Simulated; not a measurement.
## What other settings do to the phonons of LaSb (model cell, started as wurtzite)

Wanted: the effect of changed and faulty phonon settings on LaSb (model cell, started as wurtzite).

Main program and level: unnamed code; DFT PBEsol, scalar-relativistic, plane waves, PAW.

The structure was built from a prototype and need not be the compound's stable phase.

### Step 1. The starting structure

It takes space group P6_3/mmc (No. 194, hexagonal). The conventional cell has a = 5.483 Å, b = 5.483 Å, c = 6.398 Å, α = 90.00°, β = 90.00°, γ = 120.00°. Nearest to La lie 5 Sb at 3.17 to 3.20 Å. Nearest to Sb lie 5 La at 3.17 to 3.20 Å. Farther neighbours are not listed.

### Step 2. Linear response at the zone centre

The cell comes from relaxations at this level that are not shown. The zone centre comes first: it holds the modes that light can see, as far as symmetry allows. No field response is asked, since the mesh shows no gap.

input.yaml

```yaml
crystal:
  lattice:
    - [5.482900614, 0.0, 0.0]
    - [-2.741450307, 4.7483312181, 0.0]
    - [0.0, 0.0, 6.3975102087]
  atoms:
    - { symbol: La, position: [0.3333333333, 0.6666666667, -0.0625] }
    - { symbol: La, position: [0.6666666667, 0.3333333333, 0.4375] }
    - { symbol: Sb, position: [0.3333333333, 0.6666666667, 0.4375] }
    - { symbol: Sb, position: [0.6666666667, 0.3333333333, 0.9375] }
kpoints:
  mp_grid: { grid: [10, 10, 6] }
hamiltonian:
  xc: pbesol
scf:
  occupations: { method: methfessel_paxton, width: 0.15 }
output:
  eigenvalues: true
phonons:
  method: dfpt
```

The run is started by

```console
dft run input.yaml --threads 4 --pin off --max-ram 7168MiB --backend cpu --events-out ev --progress --plain --runs-dir out
```

Numbers of over 12 decimals in the logs are rounded to 6 here.

The log of the run:

```text
zone centre: on kpoints.mp_grid the ground state, and the responses unless they are solved on pairs of k-points, stand on 124 of the mesh's 600 k-points, reduced under 4 symmetry operations, with k and −k counted as one. Each operation leaves every solved displacement unchanged or reverses it
Engine: dft, aarch64-unknown-linux-gnu
Pseudopotentials: kind: paw
Pseudopotential: La, paw, valence charge 11, recommended cutoff 420 eV (normal), La.paw
Pseudopotential: Sb, paw, valence charge 15, recommended cutoff 420 eV (normal), Sb.paw
Functional definition: PBEsol
  exchange = pbesol_x
  correlation = pbesol_c
Crystal: 4 atoms, lattice volume = 166.557 Å³
Basis set: ecut = 420 eV, 3231 PW (Γ), exchange–correlation on 80×80×96 points (8 copies of the dense FFT grid, shifted against one another)
Bands: 32, of which v1, the nominal top of the filled ones, is band 26 counted from 1 (25 counted from 0)
Symmetry: 24 space group operations
k-points: 124 of 600 (irreducible under 4 space group operations, time reversal used)
Non-local potential: La, projectors of the file, l = 0: 3, l = 1: 2, l = 2: 2, l = 3: 3
Non-local potential: Sb, projectors of the file, l = 0: 2, l = 1: 2, l = 2: 2, l = 3: 2
PAW form: soft (Blöchl's): semilocal exchange-correlation on the pseudo side does not see the compensation charge
PAW frozen core: La, regenerated for the run's functional, and the local potential with it (the file was generated under x = pbe(κ = 0.804, μ = 0.219515), c = pbe(β = 0.066725))
PAW frozen core: Sb, regenerated for the run's functional, and the local potential with it (the file was generated under x = pbe(κ = 0.804, μ = 0.219515), c = pbe(β = 0.066725))
PAW one-centre angular grid: La, 590 points (default); XC on 64 Gauss nodes
PAW one-centre angular grid: Sb, 590 points (default); XC on 64 Gauss nodes
Initial density: superposition of atomic densities (neutral atoms: chi_scale 0, normalization atom), corrected by the library's trained network
Initial wavefunctions: pseudopotential atomic-orbital guess
Functional: x = pbesol(κ = 0.804, μ = 0.123457), c = pbesol(β = 0.046)
SCF iter   1: F=—  HF=-25142.539112 eV  |F-HF|=—  |Δ(HF+E_count)|=         —  Δρ=2.48e-3  dr2=1.36e-2  ethr=1.77e-3  ⟨swp⟩=6.8  Hψ=16797  notcnv=0
preconditioner: auto → Kerker (q_TF=auto, 2.247 Å⁻¹)  [metal: Δε(μ)=0.095 eV  Ē_g=4.700 eV  σ=0.150 eV  W_gap=0.44  n_scr=22 (ndim 8)  ℏωp=11.5 eV  f_vac=0.110  D(μ)=0.28/eV (n_scr^D=0)]
SCF iter   2: F=—  HF=-25142.533365 eV  |F-HF|=—  |Δ(HF+E_count)|=   5.75e-3  S|Δr|=    0.00e0  Δρ=1.65e-3  dr2=7.68e-3  ethr=2.62e-5  ⟨swp⟩=2.2  Hψ=7787  notcnv=0  defer=7
SCF iter   3: F=—  HF=-25142.533296 eV  |F-HF|=—  |Δ(HF+E_count)|=   6.90e-5  S|Δr|=    0.00e0  Δρ=7.35e-4  dr2=1.01e-3  ethr=1.48e-5  ⟨swp⟩=2.0  Hψ=6812  notcnv=0  defer=7
SCF iter   4: F=—  HF=-25142.533129 eV  |F-HF|=—  |Δ(HF+E_count)|=   1.66e-4  S|Δr|=    0.00e0  Δρ=2.64e-4  dr2=4.48e-4  ethr=1.94e-6  ⟨swp⟩=2.0  Hψ=6812  notcnv=0  defer=7
SCF iter   5: F=—  HF=-25142.533255 eV  |F-HF|=—  |Δ(HF+E_count)|=   1.26e-4  S|Δr|=    0.00e0  Δρ=1.63e-4  dr2=1.91e-4  ethr=8.61e-7  ⟨swp⟩=2.0  Hψ=4637  notcnv=0  defer=7
SCF iter   6: F=—  HF=-25142.533332 eV  |F-HF|=—  |Δ(HF+E_count)|=   7.65e-5  S|Δr|=    0.00e0  Δρ=6.94e-5  dr2=2.32e-5  ethr=3.68e-7  ⟨swp⟩=2.0  Hψ=4754  notcnv=0  defer=7
SCF iter   7: F=—  HF=-25142.533342 eV  |F-HF|=—  |Δ(HF+E_count)|=   9.96e-6  S|Δr|=    0.00e0  Δρ=1.59e-5  dr2=7.08e-7  ethr=4.46e-8  ⟨swp⟩=2.0  Hψ=5851  notcnv=0  defer=7
SCF iter   8: F=—  HF=-25142.533387 eV  |F-HF|=—  |Δ(HF+E_count)|=   4.48e-5  S|Δr|=    0.00e0  Δρ=2.95e-6  dr2=3.01e-8  ethr=1.36e-9  ⟨swp⟩=2.1  Hψ=6907  notcnv=0  defer=49
SCF iter   9: F=—  HF=-25142.533387 eV  |F-HF|=—  |Δ(HF+E_count)|=   1.41e-8  S|Δr|=    0.00e0  Δρ=8.61e-7  dr2=1.22e-9  ethr=5.78e-11  ⟨swp⟩=2.1  Hψ=6701  notcnv=0  defer=66
SCF iter  10: F=—  HF=-25142.533387 eV  |F-HF|=—  |Δ(HF+E_count)|=   1.83e-9  S|Δr|=    0.00e0  Δρ=2.49e-7  dr2=1.85e-10  ethr=2.35e-12  ⟨swp⟩=2.1  Hψ=6027  notcnv=0  defer=68
SCF iter  11: F=-25142.533387 eV  HF=-25142.533387 eV  |F-HF|=1.09e-11  |Δ(HF+E_count)|=  3.13e-10  S|Δr|=    0.00e0  Δρ=5.71e-8  dr2=6.42e-12  ethr=1.00e-12  ⟨swp⟩=15.6  Hψ=27018  notcnv=0
SCF 1 converged in 11 iterations: F = -25142.533387 eV  dr2 = 6.42e-12
  greatest PAW one-centre occupation: 0.996 electrons in one spin orbital (limit 2), on the Sb atom at site 3 (counted from 0), in its partial waves of l = 2
DFPT response loops at Γ: preconditioner auto → Kerker (q_TF=auto, 2.247 Å⁻¹) (partly filled bands, converged f_vac=0.100); β = 1.00, the filter's whole step (`scf.mixing.beta` (0.50) is not read by the response loops under this deck's `scf.mixing.preconditioner`; to damp them name `kerker` or `kerker_dos`, under which they read `scf.mixing.beta`, and type it under 1.00, their step now; both keys bind the ground state too); Broyden in place of MSR1
SCF converged after 11 iterations
Stability not checked: this state was not tested for a lower state beside it, because cold or Methfessel-Paxton smearing, or corrected tetrahedra, fill the levels in a way that the test cannot read (fill_not_monotonic; see scf.lower_state_search)
Free energy (F): -25142.533387 eV
Harris-Foulkes:  -25142.533387 eV  (|F-HF|=1.09e-11)
Internal energy: -25142.533414 eV  (E = F + TS)
E sigma→0 (E₀):  -25142.533393 eV
Entropy (-TS):   0.000028 eV (0.007 meV/atom)
Fermi energy:    7.284459 eV
--- Per-component energies (eV) ---
  E_band       = -553.905565
  E_kinetic    = 799.515354
  E_local      = -4984.457374  (includes V_loc(G=0)·N_el)
  E_nonlocal   = 925.060540
  E_hartree    = 2158.655214
  E_xc         = -550.769458
  E_vxc        = -486.591673  (∫ρ·V_xc dr)
  E_paw        = -19660.349695  (= ΣΔE_a)
  E_vpaw       = -1124.742888  (= ΣTr[D̂ρ^β])
  E_aug_tail   = -0.000004  (compensation charges beyond the density's cutoff)
  E_ewald      = -3831.190724
  E_core_change = 1.002733  (= ΣΔE_core)
  E_smearing   = 0.000028  (= −TS)
  E_closure    = 0.000000  (closes the sum)
  Σ components = -25142.533387   (vs F -25142.533387, Δ=0.00e0)
--- Band table (eV; the first three rows and the last of 124) ---
  k-point 0: bands = [... 22 lower, 5.7121, 5.7121, 6.0707, 7.4159, 8.0649, 8.0649, 8.5303, 9.0147, ... 2 higher]
  k-point 1: bands = [... 22 lower, 5.6445, 5.6445, 5.7518, 6.7328, 8.2615, 8.2615, 8.5814, 9.0265, ... 2 higher]
  k-point 2: bands = [... 22 lower, 5.5312, 5.5346, 5.5346, 5.7214, 8.6639, 8.6639, 8.7135, 8.9945, ... 2 higher]
  k-point 123: bands = [... 22 lower, 5.8467, 5.8467, 6.0474, 6.0474, 8.5789, 8.5789, 8.9045, 8.9045, ... 2 higher]
--- Phonons (Γ-DFPT): 4 representative perturbations + reference, on 124 of 600 k-points (Σ response iterations 12) ---
  k mesh reduced under 4 symmetry operations, with k and −k counted as one. Each operation leaves every solved displacement unchanged or reverses it
  ASR residual: 6.268e-5 → 0.000e0 eV/Å²; symmetrization residual: 3.047e-5 eV/Å²
  ASR residual per site (eV/Å²): 1.13e-5 1.13e-5 6.27e-5 6.27e-5
  Γ frequencies (cm⁻¹): 0.00 0.00 0.00 58.09 58.09 72.76 116.15 132.96 132.96 133.82 133.82 138.82
  non-analytic LO–TO correction: not included (Born effective charges unavailable; polar crystals: no LO–TO splitting at Γ)
```

It took 1.8 min on 4 threads of Arm Neoverse V1, shared host; peak memory 2.7 GiB; 6.8 min of CPU time.

Numbers from this step:

| Property | Result |
| --- | --- |
| volume per atom | 41.64 Å³ |
| gap on the k-mesh | 0 eV |
| sum-rule residual before enforcement | 6.27e-5 eV/Å² |
| point group | 6/mmm |
| highest optical mode at the zone centre (no LO-TO term) | 138.8 cm⁻¹ |
| lowest optical zone-centre mode | 58.09 cm⁻¹ |

Patterns of degenerate modes are one choice out of their space. Modes at Γ, with each element's share of the kinetic energy:

| mode | frequency (cm⁻¹) | symmetry | La % | Sb % |
| --- | --- | --- | --- | --- |
| 1 | 0.0 | acoustic | 53 | 47 |
| 2 | 0.0 | acoustic | 53 | 47 |
| 3 | 0.0 | acoustic | 53 | 47 |
| 4 | 58.1 | E2g | 45 | 55 |
| 5 | 58.1 | E2g | 45 | 55 |
| 6 | 72.8 | B1g | 41 | 59 |
| 7 | 116.2 | A2u | 47 | 53 |
| 8 | 133.0 | E2g | 55 | 45 |
| 9 | 133.0 | E2g | 55 | 45 |
| 10 | 133.8 | E1u | 47 | 53 |
| 11 | 133.8 | E1u | 47 | 53 |
| 12 | 138.8 | B1g | 59 | 41 |

Displacements in mode 5 (58.1 cm⁻¹), the largest set to 1:
```
La1 -0.84  0.00  0.00
La2  0.84  0.00  0.00
Sb3  1.00  0.00  0.00
Sb4 -1.00  0.00  0.00
```

Displacements in mode 6 (72.8 cm⁻¹), the largest set to 1:
```
La1  0.00  0.00 -0.78
La2  0.00  0.00  0.78
Sb3  0.00  0.00 -1.00
Sb4  0.00  0.00  1.00
```

Before it was imposed, the acoustic sum rule was missed by 6.3e-5 eV/Å². Small misses are needed for a sound result but don't prove that mesh and cutoff are converged. The lowest optical mode is real, 58.1 cm⁻¹.

### Step 3. The dispersion

The mesh has a single point along some directions, so zone-edge points there are not solved. Linear response on a 2×2×1 q mesh gives force constants as far as a supercell of that size would.

Changes to input.yaml since step 2:

```diff
@@ -20 +20,9 @@
   method: dfpt
+  qmesh: [2, 2, 1]
+  temperatures: { t_max: 1000, t_step: 50 }
+  qpath:
+    path:
+      - [[0.0, 0.0, 0.0], [0.5, 0.0, 0.0], [0.33333333, 0.33333333, 0.0], [0.0, 0.0, 0.0], [0.0, 0.0, 0.5], [0.5, 0.0, 0.5], [0.33333333, 0.33333333, 0.5], [0.0, 0.0, 0.5]]
+      - [[0.5, 0.0, 0.5], [0.5, 0.0, 0.0]]
+      - [[0.33333333, 0.33333333, 0.5], [0.33333333, 0.33333333, 0.0]]
+    npoints: 10
```

The log of the run:

```text
[...]
Crystal: 4 atoms, lattice volume = 166.557 Å³
Basis set: ecut = 420 eV, 3231 PW (Γ), exchange–correlation on 80×80×96 points (8 copies of the dense FFT grid, shifted against one another)
Bands: 32, of which v1, the nominal top of the filled ones, is band 26 counted from 1 (25 counted from 0)
Symmetry: 24 space group operations
k-points: 56 of 600
[...]
SCF iter   1: F=—  HF=-25142.538676 eV  |F-HF|=—  |Δ(HF+E_count)|=         —  Δρ=2.48e-3  dr2=1.36e-2  ethr=1.77e-3  ⟨swp⟩=6.8  Hψ=7596  notcnv=0
[...]
SCF iter  11: F=-25142.533387 eV  HF=-25142.533387 eV  |F-HF|=1.46e-11  |Δ(HF+E_count)|=  3.06e-10  S|Δr|=    0.00e0  Δρ=5.88e-8  dr2=6.89e-12  ethr=1.00e-12  ⟨swp⟩=15.2  Hψ=12008  notcnv=0
SCF 1 converged in 11 iterations: F = -25142.533387 eV  dr2 = 6.89e-12
[...]
phonons: the bands overlap, so this run is a metal and interpolates without the dipole-dipole term. If the crystal is really an insulator or semiconductor, its LO-TO splitting is missing
NSCF: frozen V_eff on 56 k-points
WARN: eigensolver did not converge in 13 slots of this pass, the one above among them; of largest residual over every band (k=4): 1 band(s) unlocked (lowest unlocked band 31, counted from 0; max residual 2.89e-3 eV among the unlocked bands, 2.89e-3 eV over every band); of lowest unlocked band (k=0): band 31
[...]
DFPT response loops at q = (0, 0, 0) (fractional): preconditioner auto → Kerker (q_TF=auto, 2.247 Å⁻¹) (partly filled bands, converged f_vac=0.100); β = 1.00, the filter's whole step (`scf.mixing.beta` (0.50) is not read by the response loops under this deck's `scf.mixing.preconditioner`; to damp them name `kerker` or `kerker_dos`, under which they read `scf.mixing.beta`, and type it under 1.00, their step now; both keys bind the ground state too); Broyden in place of MSR1
[...]
SCF converged after 11 iterations
[...]
Free energy (F): -25142.533387 eV
[...]
Internal energy: -25142.533414 eV  (E = F + TS)
E sigma→0 (E₀):  -25142.533393 eV
Entropy (-TS):   0.000028 eV (0.007 meV/atom)
Fermi energy:    7.284459 eV
[...]
--- Band table (eV; the first three rows and the last of 56) ---
  k-point 0: bands = [... 22 lower, 5.7121, 5.7121, 6.0707, 7.4159, 8.0649, 8.0649, 8.5303, 9.0147, ... 2 higher]
  k-point 1: bands = [... 22 lower, 5.6445, 5.6445, 5.7518, 6.7328, 8.2615, 8.2615, 8.5814, 9.0265, ... 2 higher]
  k-point 2: bands = [... 22 lower, 5.5312, 5.5346, 5.5346, 5.7214, 8.6639, 8.6639, 8.7135, 8.9945, ... 2 higher]
  k-point 55: bands = [... 22 lower, 5.9223, 5.9223, 6.0287, 6.0287, 8.4236, 8.4236, 8.9038, 8.9038, ... 2 higher]
--- Phonons (Γ-DFPT): 4 representative perturbations + reference (Σ response iterations 12) ---
  ASR residual: 6.507e-5 → 0.000e0 eV/Å²; symmetrization residual: 2.992e-5 eV/Å²
  ASR residual per site (eV/Å²): 1.11e-5 1.11e-5 6.51e-5 6.51e-5
[...]
--- Phonons (arbitrary-q DFPT): 2 irreducible q on the 2×2×1 mesh ---
  q = [0.0000, 0.0000, 0.0000] (star 1, of the zone-centre solve; hermiticity 1.18e-5, symmetrization 1.13e-12): -0.00 0.00 0.00 58.09 58.09 72.76 116.15 132.96 132.96 133.82 133.82 138.82
  q = [0.0000, -0.5000, 0.0000] (star 3, 6 solved perturbations on 124 of 600 k-point pairs; hermiticity 6.15e-6, symmetrization 2.66e-11): 2.27 44.03 60.73 61.17 88.51 110.30 116.61 127.74 133.74 134.75 137.31 137.56
  sum rule: each row above includes the acoustic sum rule's correction from the zone centre's row sums; it moved no ω² by more than (0.38 cm⁻¹)²
  mesh force constants: q→R imaginary residual 1.26e-17; ASR residual 6.507e-5 → 0.000e0 eV/Å²; symmetrization residual 6.217e-15 eV/Å²
  interpolated dispersion: 93 rows × 12 modes
  density of states and harmonic sums: on the 14×14×10 q-mesh, interpolated from the force constants of a 2×2×1 supercell (no non-analytic term)
  largest difference from the sums on the solved wave vectors: F 2.01e-2 eV, S 1.13e-4 and C_V 6.45e-5 eV/K
  zero-point energy: 0.072306 eV/cell   skipped modes (ω ≤ 0): 3   left out of the sums: 1.28e-4 of the cell's modes: C_V's classical limit lies that fraction below 3 k_B per atom; for a crystal, a wire or a layer, F and S can be off by more, and a phonons.interpolated_qmesh denser along its periods is the remedy for the sampling
```

Wall time 3.7 min (4 threads); peak memory 2.1 GiB; 14 min of CPU time.

Numbers from this step:

- sum-rule residual before enforcement: 6.51e-5 eV/Å²
- lowest mode on the q mesh (acoustic modes at Γ apart): 2.27 cm⁻¹
- highest frequency at a solved wavevector (no LO-TO term at Γ): 138.8 cm⁻¹

Frequencies (cm⁻¹) solved at each irreducible wavevector; negative means imaginary. Frequencies by wavevector, by row:

| q in reciprocal lattice units | star | mode 1 | mode 2 | mode 3 | mode 4 | mode 10 | mode 11 | mode 12 |
| --- | --- | --- | --- | --- | --- | --- | --- | --- |
| 0 0 0 | 1 | 0 | 0 | 0 | 58.1 | 133.8 | 133.8 | 138.8 |
| 0 -0.5 0 | 3 | 2.3 | 44 | 60.7 | 61.2 | 134.8 | 137.3 | 137.6 |

Symmetry leaves 2 wavevectors to solve. The lowest mode among them, the acoustic zeros apart, lies at q = (0, -0.5, 0) and is real, 2.3 cm⁻¹.

### Step 4. Test: three SCF iterations

The change under test: three SCF iterations. The ground state may not be reached. Against the base run the input also has no q mesh.

input.yaml, the sections that differ from step 3:

```yaml
scf:
  occupations: { method: methfessel_paxton, width: 0.15 }
  max_iter: 3
phonons:
  method: dfpt
# crystal, kpoints, hamiltonian, output: as in step 3
```

The log of the run:

```text
zone centre: on kpoints.mp_grid the ground state, and the responses unless they are solved on pairs of k-points, stand on 124 of the mesh's 600 k-points, reduced under 4 symmetry operations, with k and −k counted as one. Each operation leaves every solved displacement unchanged or reverses it
Engine: dft, aarch64-unknown-linux-gnu
Pseudopotentials: kind: paw
Pseudopotential: La, paw, valence charge 11, recommended cutoff 420 eV (normal), La.paw
Pseudopotential: Sb, paw, valence charge 15, recommended cutoff 420 eV (normal), Sb.paw
Functional definition: PBEsol
  exchange = pbesol_x
  correlation = pbesol_c
Crystal: 4 atoms, lattice volume = 166.557 Å³
Basis set: ecut = 420 eV, 3231 PW (Γ), exchange–correlation on 80×80×96 points (8 copies of the dense FFT grid, shifted against one another)
Bands: 32, of which v1, the nominal top of the filled ones, is band 26 counted from 1 (25 counted from 0)
Symmetry: 24 space group operations
k-points: 124 of 600 (irreducible under 4 space group operations, time reversal used)
Non-local potential: La, projectors of the file, l = 0: 3, l = 1: 2, l = 2: 2, l = 3: 3
Non-local potential: Sb, projectors of the file, l = 0: 2, l = 1: 2, l = 2: 2, l = 3: 2
PAW form: soft (Blöchl's): semilocal exchange-correlation on the pseudo side does not see the compensation charge
PAW frozen core: La, regenerated for the run's functional, and the local potential with it (the file was generated under x = pbe(κ = 0.804, μ = 0.219515), c = pbe(β = 0.066725))
PAW frozen core: Sb, regenerated for the run's functional, and the local potential with it (the file was generated under x = pbe(κ = 0.804, μ = 0.219515), c = pbe(β = 0.066725))
PAW one-centre angular grid: La, 590 points (default); XC on 64 Gauss nodes
PAW one-centre angular grid: Sb, 590 points (default); XC on 64 Gauss nodes
Initial density: superposition of atomic densities (neutral atoms: chi_scale 0, normalization atom), corrected by the library's trained network
Initial wavefunctions: pseudopotential atomic-orbital guess
Functional: x = pbesol(κ = 0.804, μ = 0.123457), c = pbesol(β = 0.046)
SCF iter   1: F=—  HF=-25142.535046 eV  |F-HF|=—  |Δ(HF+E_count)|=         —  Δρ=2.75e-3  dr2=1.67e-2  ethr=1.77e-3  ⟨swp⟩=11.9  Hψ=46522  notcnv=0
preconditioner: auto → Kerker (q_TF=auto, 2.247 Å⁻¹)  [metal: Δε(μ)=0.095 eV  Ē_g=4.700 eV  σ=0.150 eV  W_gap=0.44  n_scr=22 (ndim 8)  ℏωp=11.5 eV  f_vac=0.110  D(μ)=0.28/eV (n_scr^D=0)]
SCF iter   2: F=—  HF=-25142.533069 eV  |F-HF|=—  |Δ(HF+E_count)|=   1.98e-3  S|Δr|=    0.00e0  Δρ=1.49e-3  dr2=6.58e-3  ethr=3.22e-5  ⟨swp⟩=9.1  Hψ=27938  notcnv=0
SCF iter   3: F=—  HF=-25142.533004 eV  |F-HF|=—  |Δ(HF+E_count)|=   6.55e-5  S|Δr|=    0.00e0  Δρ=4.49e-4  dr2=1.15e-3  ethr=1.27e-5  ⟨swp⟩=9.1  Hψ=26506  notcnv=0
Error: did not converge after 3 iterations: dr2 = 1.15e-3 (threshold 1.00e-11), under the density mixer `msr1`, which `scf.mixing.algorithm: auto` chose by the deck's other keys (type `scf.mixing.algorithm: msr1` to keep it); raise `scf.max_iter`, which need not help a stalled SCF, or adjust the mixing (`scf.mixing`) or, under a smearing, its width (`scf.occupations.width`, in either direction: another width is another result); this SCF holds its density and magnetisation to the symmetry operations that it keeps, and cannot end on a state that breaks one of them: if the state sought breaks one, re-run with `crystal.symmetry.detect: [rest of the remark cut]
```

The job ended after 11 s (4 threads; peak memory 0.8 GiB).

No converged result was reached; the numbers in the log don't describe the system.

The fault put into the input: too few SCF iterations.

[end of part 1 of 2]

[Logs are printed without paths, hosts, clocks, repeated set-up lines and the standing remarks that a program may print on its own settings, such as how far it seeks lower states.]

[Hosts, paths, dates, database ids (printed as entryN), source tags and the programs' standing remarks are cut or masked in the printed files.]
